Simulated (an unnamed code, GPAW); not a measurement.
# 2H-CrOSe bilayer, AA: converging a work function

How do cutoff, mesh, smearing and the dipole layer change the work function of 2H-CrOSe bilayer, AA?

Program: GPAW 26.7.0 and the unnamed code. Level of theory: unnamed-code plane waves; layer without images along its normal, relaxation of atoms and in-plane cell, with D3(BJ) dispersion, in the first sound run; inputs show where later runs differ. Results are calculated unless marked as measured.

This is a report of a sequence of runs, with most program output left out.

## Step 1: The structure

The cell holds 6 atoms: 2 Se, 2 Cr and 2 O. Cell: a = 2.927 Å, b = 2.927 Å, c = 22.475 Å, α = 90.0°, β = 90.0°, γ = 120.0°. Regions: layer 1: 2H-CrOSe, 3 atoms (1 Se, 1 Cr and 1 O); layer 2: 2H-CrOSe, 3 atoms (1 Se, 1 Cr and 1 O). Vacuum lies along c.

## Step 2: Relaxation

The atoms are relaxed first, since the surface dipole, and with it the work function, follows the positions of the outer layers.

input.yaml reads:

```yaml
crystal:
  lattice:
    - [2.926782, 0.0, 0.0]
    - [-1.463391, 2.5346675633, 0.0]
    - [0.0, 0.0, 22.4749512757]
  atoms:
    - { symbol: Se, position: [0.3333333333, 0.6666666667, 0.3114578499] }
    - { symbol: Cr, position: [0.0, 0.0, 0.3916765575] }
    - { symbol: O, position: [0.3333333333, 0.6666666667, 0.4332590321] }
    - { symbol: Se, position: [0.3333333333, 0.6666666667, 0.5667409679] }
    - { symbol: Cr, position: [0.0, 0.0, 0.6469596755] }
    - { symbol: O, position: [0.3333333333, 0.6666666667, 0.6885421501] }
  periodic: [true, true, false]
kpoints:
  mp_grid: { grid: [12, 12, 1] }
hamiltonian:
  xc: pbe
  dispersion: d3bj
scf:
  occupations: { method: fermi_dirac, width: 0.05 }
relax:
  f_tol: 0.01
  max_steps: 90
  cell: {}
```

Started as:

```sh
$ dft run input.yaml --threads 4 --pin off --max-ram 8192MiB --backend cpu --events-out ev --progress --plain --runs-dir out
```

Elapsed: 38 s, on 4 threads of Intel Xeon 6975P-C (Granite Rapids), shared host; peak memory 0.75 GiB; 2.3 min of CPU time.

This run has no spin polarisation, although Cr can carry a moment.

Step by step:

```csv
step,energy less that of the first step (eV),largest force component (eV/Å),volume (Å³)
1,0.0000,1.1067,302.30
2,-0.0651,0.6218,297.82
3,-0.0921,0.2957,295.34
4,-0.0857,0.5133,296.63
5,-0.0975,0.0342,296.92
6,-0.0978,0.0106,297.01
7,-0.0978,0.0042,297.09
8*,-0.0951,0.0040,297.09
9,-0.0952,0.0010,296.97
10*,-0.0952,0.0010,296.97
```

Relaxation steps marked * repeat the geometry before them on a plane-wave basis chosen anew for their cell, so energy and pressure can jump there. Relaxation step 4 was tried and not accepted.

The run keeps the 6 symmetry operations that it works with, so distortions that break them were not tested.

```
cell as run  before  after  change
      a (Å)   2.927  2.901  -0.9 %
      b (Å)   2.927  2.901  -0.9 %
```

The atoms that moved most (Å, along periodic axes as changes of fractional coordinates times the final cell, across vacuum about the mean position):

| atom | dx | dy | dz | length |
| --- | --- | --- | --- | --- |
| Cr2 | 0.000 | 0.000 | -0.104 | 0.104 |
| Se4 | 0.000 | 0.000 | 0.074 | 0.074 |
| O6 | 0.000 | 0.000 | 0.062 | 0.062 |
| O3 | 0.000 | 0.000 | -0.019 | 0.019 |
| Se1 | 0.000 | 0.000 | -0.016 | 0.016 |

The relaxed structure:

```xyz
6
Lattice="2.9009 0.0000 0.0000 -1.4504 2.5122 0.0000 0.0000 0.0000 40.7499" Properties=species:S:1:pos:R:3
Se    0.0000    1.6748    6.9842
Cr    0.0000    0.0000    8.6986
O     0.0000    1.6748    9.7182
Se    0.0000    1.6748   12.8112
Cr    0.0000    0.0000   14.5444
O     0.0000    1.6748   15.5366
```

Numbers from this step:

```
free energy         : -18830.5125 eV
smearing term TS    : 0.01940 eV
symmetry operations : 6
```

The relaxation lowered the energy of the cell by 0.0952 eV.

## Step 3: Plane waves, PBE

With the geometry fixed, the planar mean of the potential gives the vacuum level on each side.

This step: GPAW, PAW setups; slab in vacuum (GPAW 26.7.0).

The cell differs from the one that the last finished run ended in (c 40.750 → 22.552 Å).

run.py reads:

```python
import json
import numpy as np
from ase import Atoms
from gpaw import GPAW, PW

slab = Atoms(
    ['Se', 'Cr', 'O', 'Se', 'Cr', 'O'],
    positions=[
        [-0.00000, 1.67481, 7.00000],
        [-0.00000, 0.00000, 8.71440],
        [-0.00000, 1.67481, 9.73399],
        [-0.00000, 1.67481, 12.82699],
        [0.00000, 0.00000, 14.56024],
        [-0.00000, 1.67481, 15.55235]],
    cell=[[2.90086, -0.0, -0.0], [-1.45043, 2.51222, -0.0], [-0.0, -0.0, 22.5524]],
    pbc=[True, True, False])

slab.calc = GPAW(mode=PW(500), xc='PBE', kpts={'size': (12, 12, 1), 'gamma': True},
                 occupations={'name': 'fermi-dirac', 'width': 0.05}, nbands='160%',
                 convergence={'density': 1e-05}, maxiter=200,
                 poissonsolver={'dipolelayer': 'xy'},
                 symmetry={'tolerance': 1e-3}, txt='slab.txt')
result = {}
energy = slab.get_potential_energy()
fermi = slab.calc.get_fermi_level()
v = slab.calc.get_electrostatic_potential().mean((0, 1)) - fermi
n = slab.calc.get_pseudo_density().mean((0, 1))
L = slab.cell[2, 2]
z = np.arange(len(v)) * L / len(v)
low, high = slab.positions[:, 2].min(), slab.positions[:, 2].max()
below, above = np.interp([low - 4.8, high + 4.8], z, v)
slopes = [np.interp(x, z, np.gradient(v, z)) for x in (low - 4.8, high + 4.8)]
eps = np.array([[slab.calc.get_eigenvalues(k, s) for k in range(len(slab.calc.get_ibz_k_points()))]
                for s in range(slab.calc.get_number_of_spins())]) - fermi
top, bottom = eps[eps < 0].max(), eps[eps > 0].min()
dipole = slab.get_dipole_moment()[2]
print(f'energy {energy:.4f} eV, Fermi level {fermi:.4f} eV, dipole {dipole:.5f} e A')
print(f'potential 4.8 A off the faces, from the Fermi level: lower {below:.4f} eV, upper {above:.4f} eV')
print(f'slope of the potential there: lower {slopes[0]:.5f}, upper {slopes[1]:.5f} eV/A')
print(f'nearest levels on the mesh: {top:.4f} and {bottom:.4f} eV')
print('magnetic moment', round(slab.get_magnetic_moment(), 3))
result.update(energy=energy, fermi=fermi, dipole=dipole, below=below, above=above, slopes=slopes, edges=[top, bottom],
              z=z.tolist(), v=v.tolist(), n=n.tolist(), positions=slab.positions.tolist(),
              forces=slab.get_forces(apply_constraint=False).tolist(), moments=slab.get_magnetic_moments().tolist())
json.dump(result, open('result.json', 'w'))
```

Started as:

```sh
$ OMP_NUM_THREADS=1 OPENBLAS_NUM_THREADS=1 python run.py
```

Hardware: 1 thread.

Numbers from this step:

```
dipole along the normal                    : -0.1133 e·Å
levels nearest the Fermi level on the mesh : -0.05861, 0.02317 eV from the Fermi level
upper work function                        : 6.654 eV
lower work function                        : 3.820 eV
```

The electrostatic potential energy of an electron (without an applied field's), less the Fermi level, planar mean oscillates, so the rows of the table below give means over windows of 1.5 Å about each position, cut where the curve ends. Its maxima inside the range that stand out by 2 % of the span (Å: eV): 7.9: -5.56, 9.4: -9.19, 10.8: 4.89, 13.7: -5.17, 15.2: -9.64, 22.0: 6.66. Its minima: 7.0: -28.8, 8.7: -18.5, 9.7: -12.3, 12.9: -28.7, 14.6: -18.4, 15.5: -12.4.

The electrostatic potential energy of an electron (without an applied field's), less the Fermi level, planar mean by z; means over each step:

z (Å), electrostatic potential energy of an electron (without an applied field's), less the Fermi level, planar mean (eV) and a bar from the least value:
```
     0.75        4.0 ###########################
     2.25        3.8 ##########################
     3.75        3.8 ##########################
     5.25        3.0 #########################
     6.75      -15.7 #
     8.25      -11.7 ######
     9.75       -6.5 #############
    11.25        3.4 ##########################
    12.75      -16.5 
    14.25      -11.8 ######
    15.75       -4.3 ################
    17.25        6.5 ##############################
    18.75        6.7 ##############################
    20.25        6.7 ##############################
    21.75        6.6 ##############################
```

The pseudo valence density, planar mean oscillates, so the rows of the table below give means over windows of 1 Å about each position, cut where the curve ends. Its maxima inside the range that stand out by 2 % of the span (Å: e/Å³): 6.6: 0.489, 7.5: 0.548, 8.8: 0.658, 9.8: 1.01, 12.4: 0.488, 13.3: 0.543, 14.7: 0.668, 15.6: 1.01. Its minima: 7.0: 0.259, 8.1: 0.413, 9.0: 0.609, 11.1: 0.0311, 12.8: 0.258, 13.9: 0.406, 14.8: 0.629.

Pseudo valence density, planar mean against z; means over each step:

z (Å), pseudo valence density, planar mean (e/Å³) and a bar:
```
        3       0.00 
        4       0.00 
        5       0.01 #
        6       0.20 ########
        7       0.42 #################
        8       0.47 ###################
        9       0.68 ###########################
       10       0.66 ##########################
       11       0.06 ##
       12       0.27 ###########
       13       0.42 #################
       14       0.47 ###################
       15       0.75 ##############################
       16       0.51 ####################
       17       0.02 #
       18       0.00 
       19       0.00
```

Force by atom:

```
atom  x (eV/Å)  y (eV/Å)  z (eV/Å)   size
 Se1     0.000     0.000    -0.216  0.216
 Cr2     0.000     0.000    -0.205  0.205
  O3     0.000     0.000     0.296  0.296
 Se4     0.000     0.000    -0.077  0.077
 Cr5     0.000     0.000    -0.122  0.122
  O6     0.000     0.000     0.371  0.371
```

The potential is flat to 0.002 eV/Å where it is read, so the vacuum is wide enough. The geometry is the other program's minimum (found with a dispersion term); here the largest force on a free atom is 0.37 eV/Å.

## Step 4: Cutoff 200

The cutoff limits how sharply the smooth valence waves can vary, which tells mostly near the atoms.

Edit run.py of step 3 so:

```diff
@@ -17,3 +17,3 @@
 
-slab.calc = GPAW(mode=PW(500), xc='PBE', kpts={'size': (12, 12, 1), 'gamma': True},
+slab.calc = GPAW(mode=PW(200), xc='PBE', kpts={'size': (12, 12, 1), 'gamma': True},
                  occupations={'name': 'fermi-dirac', 'width': 0.05}, nbands='160%',
```

Hardware: 1 thread.

The run finished. A setting was moved off its sound value on purpose, so it serves as a test and not as the result.

The fault put into the input: a cutoff under that of the base run: the energy of the cell lies 45 eV from the base value, and the vacuum potential tilts (ecut = 200).

Side by side:

```csv
quantity,this run,sound run,difference
dipole along the normal (e·Å),-0.068886,-0.11326,0.0444
```

The two runs differ clearly in the dipole along the normal: -0.0689 e·Å against -0.113 e·Å.

## Step 5: Cutoff 300

Edit run.py of step 4 so:

```diff
@@ -17,3 +17,3 @@
 
-slab.calc = GPAW(mode=PW(200), xc='PBE', kpts={'size': (12, 12, 1), 'gamma': True},
+slab.calc = GPAW(mode=PW(300), xc='PBE', kpts={'size': (12, 12, 1), 'gamma': True},
                  occupations={'name': 'fermi-dirac', 'width': 0.05}, nbands='160%',
```

The run finished. A setting was moved off its sound value on purpose, so it serves as a test and not as the result.

The fault put into the input: a cutoff under that of the base run: the energy of the cell lies 13 eV from the base value (ecut = 300).

Side by side:

```
                     quantity   this run  sound run  difference
dipole along the normal (e·Å)  -0.099217   -0.11326      0.0140
     upper work function (eV)     6.3645     6.6537      -0.289
     lower work function (eV)     3.8350     3.8198      0.0152
```

One result that differs is the dipole along the normal, -0.0992 e·Å against -0.113 e·Å.

## Step 6: Cutoff 700: ecut = 700

Edit run.py of step 5 so:

```diff
@@ -17,3 +17,3 @@
 
-slab.calc = GPAW(mode=PW(300), xc='PBE', kpts={'size': (12, 12, 1), 'gamma': True},
+slab.calc = GPAW(mode=PW(700), xc='PBE', kpts={'size': (12, 12, 1), 'gamma': True},
                  occupations={'name': 'fermi-dirac', 'width': 0.05}, nbands='160%',
```

Numbers from this step:

```
dipole along the normal                    : -0.1140 e·Å
levels nearest the Fermi level on the mesh : -0.05830, 0.02364 eV from the Fermi level
upper work function                        : 6.660 eV
lower work function                        : 3.822 eV
```

The electrostatic potential energy of an electron (without an applied field's), less the Fermi level, planar mean oscillates, so the rows of the table below give means over windows of 1 Å about each position, cut where the curve ends. Its maxima inside the range that stand out by 2 % of the span (Å: eV): 7.9: -5.56, 9.3: -9.06, 10.8: 4.89, 13.7: -5.20, 15.1: -9.60, 22.1: 6.66. Its minima: 7.0: -29.1, 8.7: -18.5, 9.7: -12.2, 12.8: -28.9, 14.6: -18.4, 15.5: -12.3.

Electrostatic potential energy of an electron (without an applied field's), less the Fermi level, planar mean against z; means over each step:

| z (Å) | electrostatic potential energy of an electron (without an applied field's), less the Fermi level, planar mean (eV) |
| --- | --- |
| 0 | 4.36 |
| 1 | 3.82 |
| 2 | 3.82 |
| 3 | 3.82 |
| 4 | 3.81 |
| 5 | 3.58 |
| 6 | -1.08 |
| 7 | -21.5 |
| 8 | -8.87 |
| 9 | -13.9 |
| 10 | -4.38 |
| 11 | 4.44 |
| 12 | -3.67 |
| 13 | -20.4 |
| 14 | -9.76 |
| 15 | -13.2 |
| 16 | -1.07 |
| 17 | 6.45 |
| 18 | 6.65 |
| 19 | 6.66 |
| 20 | 6.66 |
| 21 | 6.66 |
| 22 | 6.49 |

The pseudo valence density, planar mean oscillates, so the rows of the table below give means over windows of 1 Å about each position, cut where the curve ends. Its maxima inside the range that stand out by 2 % of the span (Å: e/Å³): 6.6: 0.491, 7.4: 0.558, 8.7: 0.661, 9.7: 1.02, 12.4: 0.488, 13.2: 0.549, 14.7: 0.668, 15.5: 1.02. Its minima: 6.9: 0.272, 8.1: 0.413, 9.0: 0.610, 11.1: 0.0310, 12.9: 0.275, 13.9: 0.406, 14.8: 0.633.

Pseudo valence density, planar mean against z; means over each step:

```
z (Å)  pseudo valence density, planar mean (e/Å³)
    3                                      3.0e-5
    4                                      6.0e-4
    5                                      0.0128
    6                                       0.203
    7                                       0.417
    8                                       0.468
    9                                       0.672
   10                                       0.667
   11                                      0.0572
   12                                       0.269
   13                                       0.424
   14                                       0.473
   15                                       0.750
   16                                       0.507
   17                                      0.0178
   18                                      4.1e-4
   19                                      1.1e-5
```

Force by atom:

```
atom  x (eV/Å)  y (eV/Å)  z (eV/Å)   size
 Se1     0.000     0.000    -0.216  0.216
 Cr2     0.000     0.000    -0.173  0.173
  O3     0.000     0.000     0.248  0.248
 Se4     0.000     0.000    -0.079  0.079
 Cr5     0.000     0.000    -0.091  0.091
  O6     0.000     0.000     0.313  0.313
```

The upper face's work function is 6.660 eV, against 6.654 eV in the first plane-wave PBE run at this geometry.

## Step 7: K mesh 4×4

The mesh in the plane samples the bands: a metal's Fermi level needs it dense, and band edges must lie on it.

Edit run.py of step 6 so:

```diff
@@ -17,3 +17,3 @@
 
-slab.calc = GPAW(mode=PW(700), xc='PBE', kpts={'size': (12, 12, 1), 'gamma': True},
+slab.calc = GPAW(mode=PW(500), xc='PBE', kpts={'size': (4, 4, 1), 'gamma': True},
                  occupations={'name': 'fermi-dirac', 'width': 0.05}, nbands='160%',
```

Hardware: 1 thread.

The run finished with changed settings (kpts = [4, 4]); it serves as a test.

Side by side:

```csv
quantity,this run,sound run,difference
dipole along the normal (e·Å),-0.11123,-0.11326,0.00203
upper work function (eV),6.5193,6.6537,-0.134
lower work function (eV),3.7358,3.8198,-0.0840
```

One result that differs is the lower work function, 3.74 eV against 3.82 eV.

## Step 8: K mesh 7×7

Edit run.py of step 7 so:

```diff
@@ -17,3 +17,3 @@
 
-slab.calc = GPAW(mode=PW(500), xc='PBE', kpts={'size': (4, 4, 1), 'gamma': True},
+slab.calc = GPAW(mode=PW(500), xc='PBE', kpts={'size': (7, 7, 1), 'gamma': True},
                  occupations={'name': 'fermi-dirac', 'width': 0.05}, nbands='160%',
```

The run finished with changed settings (kpts = [7, 7]); it serves as a test.

The two runs compared:

| quantity | this run | sound run | difference |
| --- | --- | --- | --- |
| dipole along the normal (e·Å) | -0.11424 | -0.11326 | -9.8e-4 |
| upper work function (eV) | 6.6755 | 6.6537 | 0.0219 |
| lower work function (eV) | 3.8173 | 3.8198 | -0.00250 |

## Step 9: K mesh 18×18: kpts = [18, 18]

Edit run.py of step 8 so:

```diff
@@ -17,3 +17,3 @@
 
-slab.calc = GPAW(mode=PW(500), xc='PBE', kpts={'size': (7, 7, 1), 'gamma': True},
+slab.calc = GPAW(mode=PW(500), xc='PBE', kpts={'size': (18, 18, 1), 'gamma': True},
                  occupations={'name': 'fermi-dirac', 'width': 0.05}, nbands='160%',
```

This step gave:

```yaml
dipole_along_the_normal: -0.1128 e·Å
levels_nearest_the_fermi_level_on_the_mesh: -0.01693, 0.01583 eV from the Fermi level
upper_work_function: 6.642 eV
lower_work_function: 3.818 eV
```

The electrostatic potential energy of an electron (without an applied field's), less the Fermi level, planar mean oscillates, so the rows of the table below give means over windows of 1.5 Å about each position, cut where the curve ends. Its maxima inside the range that stand out by 2 % of the span (Å: eV): 7.9: -5.56, 9.4: -9.19, 10.8: 4.88, 13.7: -5.18, 15.2: -9.65, 22.0: 6.64. Its minima: 7.0: -28.8, 8.7: -18.5, 9.7: -12.3, 12.9: -28.7, 14.6: -18.4, 15.5: -12.4.

The electrostatic potential energy of an electron (without an applied field's), less the Fermi level, planar mean by z; means over each step:

```
z (Å)  electrostatic potential energy of an electron (without an applied field's), less the Fermi level, planar mean (eV)
 0.75                                                                                                                4.00
 2.25                                                                                                                3.82
 3.75                                                                                                                3.81
 5.25                                                                                                                3.05
 6.75                                                                                                               -15.7
 8.25                                                                                                               -11.7
 9.75                                                                                                               -6.50
11.25                                                                                                                3.36
12.75                                                                                                               -16.5
14.25                                                                                                               -11.8
15.75                                                                                                               -4.29
17.25                                                                                                                6.49
18.75                                                                                                                6.64
20.25                                                                                                                6.64
21.75                                                                                                                6.54
```

The upper face's work function is 6.642 eV, against 6.654 eV in the first plane-wave PBE run at this geometry.

[end of part 1 of 2]

[Logs are printed without paths, hosts, clocks, repeated set-up lines and the standing remarks that a program may print on its own settings, such as how far it seeks lower states.]

[Hosts, paths, dates, database ids (printed as entryN), source tags and the programs' standing remarks are cut or masked in the printed files.]
